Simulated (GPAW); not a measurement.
# Ta2CS2 MXene monolayer: work function by functional and basis, part 2 of 2

Wanted: work functions and dipole of Ta2CS2 MXene monolayer, with the cost of each level.

GPAW 26.7.0; GPAW, PAW setups; layer in a repeated cell with vacuum, relaxation of atoms and in-plane cell (the session's first sound run).

So far, upper work function (eV): step 3 (plane waves, PBE) 5.38; step 5 (self-consistent run: xc = "RPBE") 5.29; step 6 (OptPBE vdW: xc = "optPBE-vdW", GPAW, PAW setups, GPAW) 5.62; step 7 (self-consistent run: xc = "revPBE") 5.28; step 8 (self-consistent run: xc = "vdW-DF2", GPAW, PAW setups, GPAW) 5.77.

### Step 9. Real-space grid: mode = "fd"

Level of this step: GPAW, PAW setups; slab in vacuum (GPAW).

A real-space grid is a second complete basis, so it checks the plane-wave result.

File run.py:

```python
import json
import numpy as np
from ase import Atoms
from gpaw import GPAW

slab = Atoms(
    ['S', 'Ta', 'C', 'Ta', 'S'],
    positions=[
        [-0.00000, 1.89863, 9.00000],
        [1.64426, 0.94931, 10.62508],
        [0.00000, 0.00000, 11.81252],
        [-0.00000, 1.89863, 12.99995],
        [1.64426, 0.94931, 14.62504]],
    cell=[[3.28852, -0.0, 0.0], [-1.64426, 2.84794, 0.0], [0.0, 0.0, 23.625]],
    pbc=[True, True, False])

slab.calc = GPAW(mode='fd', h=0.18, xc='PBE', kpts={'size': (12, 12, 1), 'gamma': True},
                 occupations={'name': 'fermi-dirac', 'width': 0.05}, nbands='160%',
                 convergence={'density': 1e-05}, maxiter=200,
                 poissonsolver={'dipolelayer': 'xy'},
                 symmetry={'tolerance': 1e-3}, txt='slab.txt')
result = {}
energy = slab.get_potential_energy()
fermi = slab.calc.get_fermi_level()
v = slab.calc.get_electrostatic_potential().mean((0, 1)) - fermi
n = slab.calc.get_pseudo_density().mean((0, 1))
L = slab.cell[2, 2]
z = np.arange(len(v)) * L / len(v)
low, high = slab.positions[:, 2].min(), slab.positions[:, 2].max()
below, above = np.interp([low - 6.8, high + 6.8], z, v)
slopes = [np.interp(x, z, np.gradient(v, z)) for x in (low - 6.8, high + 6.8)]
eps = np.array([[slab.calc.get_eigenvalues(k, s) for k in range(len(slab.calc.get_ibz_k_points()))]
                for s in range(slab.calc.get_number_of_spins())]) - fermi
top, bottom = eps[eps < 0].max(), eps[eps > 0].min()
dipole = slab.get_dipole_moment()[2]
print(f'energy {energy:.4f} eV, Fermi level {fermi:.4f} eV, dipole {dipole:.5f} e A')
print(f'potential 6.8 A off the faces, from the Fermi level: lower {below:.4f} eV, upper {above:.4f} eV')
print(f'slope of the potential there: lower {slopes[0]:.5f}, upper {slopes[1]:.5f} eV/A')
print(f'nearest levels on the mesh: {top:.4f} and {bottom:.4f} eV')
print('magnetic moment', round(slab.get_magnetic_moment(), 3))
result.update(energy=energy, fermi=fermi, dipole=dipole, below=below, above=above, slopes=slopes, edges=[top, bottom],
              z=z.tolist(), v=v.tolist(), n=n.tolist(), positions=slab.positions.tolist(),
              forces=slab.get_forces(apply_constraint=False).tolist(), moments=slab.get_magnetic_moments().tolist())
json.dump(result, open('result.json', 'w'))
```

Started as:

```
$ OMP_NUM_THREADS=1 OPENBLAS_NUM_THREADS=1 python run.py
```

Log:

```text
energy -41.8010 eV, Fermi level -5.3851 eV, dipole 0.00056 e A
potential 6.8 A off the faces, from the Fermi level: lower 5.3904 eV, upper 5.3798 eV
slope of the potential there: lower -0.00000, upper 0.00000 eV/A
nearest levels on the mesh: -0.0011 and 0.0018 eV
magnetic moment 0.0
```

It took 3.2 min on 1 thread of Arm Neoverse V2, shared host; peak memory 0.72 GiB.

Numbers from this step:

| Item | Value |
| --- | --- |
| dipole along the normal | 5.56e-4 e·Å |
| levels nearest the Fermi level on the mesh | -0.001118, 0.001821 eV from the Fermi level |
| upper work function | 5.380 eV |
| lower work function | 5.390 eV |

The upper face's work function is 5.380 eV, against 5.379 eV in the first plane-wave PBE run at this geometry.

### Step 10. Atomic orbitals: mode = "lcao"

Atom-centred orbitals end a few angstrom from the surface, which tests how much the density's tail matters.

Changes to run.py since step 9:

```diff
@@ -16,4 +16,4 @@
 
-slab.calc = GPAW(mode='fd', h=0.18, xc='PBE', kpts={'size': (12, 12, 1), 'gamma': True},
-                 occupations={'name': 'fermi-dirac', 'width': 0.05}, nbands='160%',
+slab.calc = GPAW(mode='lcao', basis='dzp', h=0.18, xc='PBE', kpts={'size': (12, 12, 1), 'gamma': True},
+                 occupations={'name': 'fermi-dirac', 'width': 0.05}, nbands='120%',
                  convergence={'density': 1e-05}, maxiter=200,
```

Log:

```text
energy -40.5656 eV, Fermi level -5.3988 eV, dipole 0.00056 e A
potential 6.8 A off the faces, from the Fermi level: lower 5.4041 eV, upper 5.3934 eV
slope of the potential there: lower -0.00000, upper -0.00000 eV/A
nearest levels on the mesh: -0.0034 and 0.0169 eV
magnetic moment 0.0
```

Run time: 3.4 min. Hardware: 1 thread; peak memory 0.32 GiB.

This step gave:

| Quantity | Value |
| --- | --- |
| levels nearest the Fermi level on the mesh | -0.003436, 0.01689 eV from the Fermi level |
| upper work function | 5.393 eV |
| lower work function | 5.404 eV |

The electrostatic potential energy of an electron (without an applied field's), less the Fermi level, planar mean oscillates, so the rows of the table below give means over windows of 1.79 Å about each position, cut where the curve ends. Its maxima inside the range that stand out by 2 % of the span (Å: eV): 9.7: -5.73, 11.5: -9.40, 12.2: -9.40, 14.0: -5.74. Its minima: 9.0: -17.4, 10.6: -22.1, 11.8: -12.5, 13.0: -22.1, 14.6: -17.4.

Electrostatic potential energy of an electron (without an applied field's), less the Fermi level, planar mean against z; means over each step:

z (Å), electrostatic potential energy of an electron (without an applied field's), less the Fermi level, planar mean (eV) and a bar from the least value:
```
     0.90        5.4 ##############################
     2.69        5.4 ##############################
     4.47        5.4 ##############################
     6.27        5.4 ##############################
     8.05       -0.3 #####################
     9.84      -13.2 #
    11.63      -12.3 ##
    13.43      -13.6 
    15.21       -4.4 ###############
    17.00        5.3 ##############################
    18.79        5.4 ##############################
    20.59        5.4 ##############################
    22.38        5.4 ##############################
```

The upper face's work function is 5.393 eV, against 5.379 eV in the first plane-wave PBE run at this geometry.

### Step 11. All levels side by side

Times are for 1 thread of Arm Neoverse V2, shared host. Results by setting:

```tsv
no.	run	upper work function (eV)	lower work function (eV)	time	memory (GiB)
1	pw	5.379	5.390	1.7 min	0.28
2	LDA	5.624	5.635	100 s	0.28
3	RPBE	5.286	5.296	1.7 min	0.28
4	optPBE vdW	5.616	5.627	2 min	0.48
5	revPBE	5.283	5.294	99 s	0.28
6	vdW DF2	5.771	5.781	1.9 min	0.49
7	fd	5.380	5.390	3.2 min	0.72
8	lcao	5.393	5.404	3.4 min	0.32
```

### Step 12. Side by side

Results and costs are gathered.

This step: comparison of work functions, dipole and cost (GPAW 26.7.0).

Ladder, by row:

```tsv
step	code	work function, upper (eV)	work function, lower (eV)	dipole (e Å)	wall time (s)	peak memory (GiB)	threads
pw	GPAW	5.379	5.39	5.33e-4	102.6	0.28	1
LDA	GPAW	5.624	5.635	5.34e-4	99.69	0.28	1
RPBE	GPAW	5.286	5.296	5.33e-4	102.6	0.28	1
optPBE-vdW	GPAW	5.616	5.627	5.33e-4	118.8	0.48	1
revPBE	GPAW	5.283	5.294	5.33e-4	98.87	0.28	1
vdW-DF2	GPAW	5.771	5.781	5.33e-4	114.7	0.49	1
fd	GPAW	5.38	5.39	5.56e-4	193.5	0.72	1
lcao	GPAW	5.393	5.404	5.56e-4	205.9	0.32	1
```

### Step 13. Outcome

```yaml
work_function_upper_and_lower_face: 5.379 and 5.390 eV
dipole_along_the_normal: 5.3e-4 e Å
```

In words: With plane waves and PBE the work function is 5.38 eV on the upper face and 5.39 eV on the lower. Over the sound runs of the table the upper face's work function spans 5.283 (revPBE) to 5.771 eV (vdW-DF2). The small printed dipole stands for a step of -10 meV from the lower to the upper face, and the probes find -11 meV; values this small are near the numerical noise of both. The layer's cell and atoms come from the relaxation; spin-orbit coupling and temperature are left out.

[Logs are printed without paths, hosts, clocks, repeated set-up lines and the standing remarks that a program may print on its own settings, such as how far it seeks lower states.]

[Hosts, paths, dates, database ids (printed as entryN), source tags and the programs' standing remarks are cut or masked in the printed files.]
